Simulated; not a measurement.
# Calculated records

### A hypothetical structure for BiH3

It takes space group P6_3/mmc (No. 194, hexagonal). Conventional cell: a = 3.782 Å, b = 3.782 Å, c = 6.220 Å, α = 90.00°, β = 90.00°, γ = 120.00°. Nearest to Bi lie 2 H at 2.10 Å. Nearest to H lie 1 H at 2.02 Å and 1 Bi at 2.10 Å. H has 6 H at 2.25 Å nearest. Farther neighbours are not listed.

```yaml
method: DFT, PBEsol, plane-wave PAW, files of the set soft_1, scalar-relativistic, no spin, cell and ions relaxed at zero pressure; PAW set soft_1 (and 1 further level or step)
program: unnamed code
settings_of_one_run: cutoff 420 eV, 9×9×5 k-mesh, Fermi-Dirac occupations, smearing width 0.05 eV, PAW set soft 1
cost: 2 runs, 7.5 s in all on 4 threads of Arm Neoverse V2, shared host (the runs of this entry)
notes: Bands cross the Fermi level, so it is a metal or semimetal at this level. Spin-orbit coupling is left out, which can matter for elements this heavy.
space_group_relaxed: P6_3/mmc
conventional_cell: a = 3.782, b = 3.782, c = 6.220 Å; α = 90.0°, β = 90.0°, γ = 120.0°
volume_per_atom: 9.63 Å³ (guess 8.69)
```

BiH3 relaxes to P6_3/mmc with a = 3.782, b = 3.782 and c = 6.220 Å. The guessed volume was 10 % too small.

[Logs are printed without paths, hosts, clocks, repeated set-up lines and the standing remarks that a program may print on its own settings, such as how far it seeks lower states.]

[Hosts, paths, dates, database ids (printed as entryN), source tags and the programs' standing remarks are cut or masked in the printed files.]
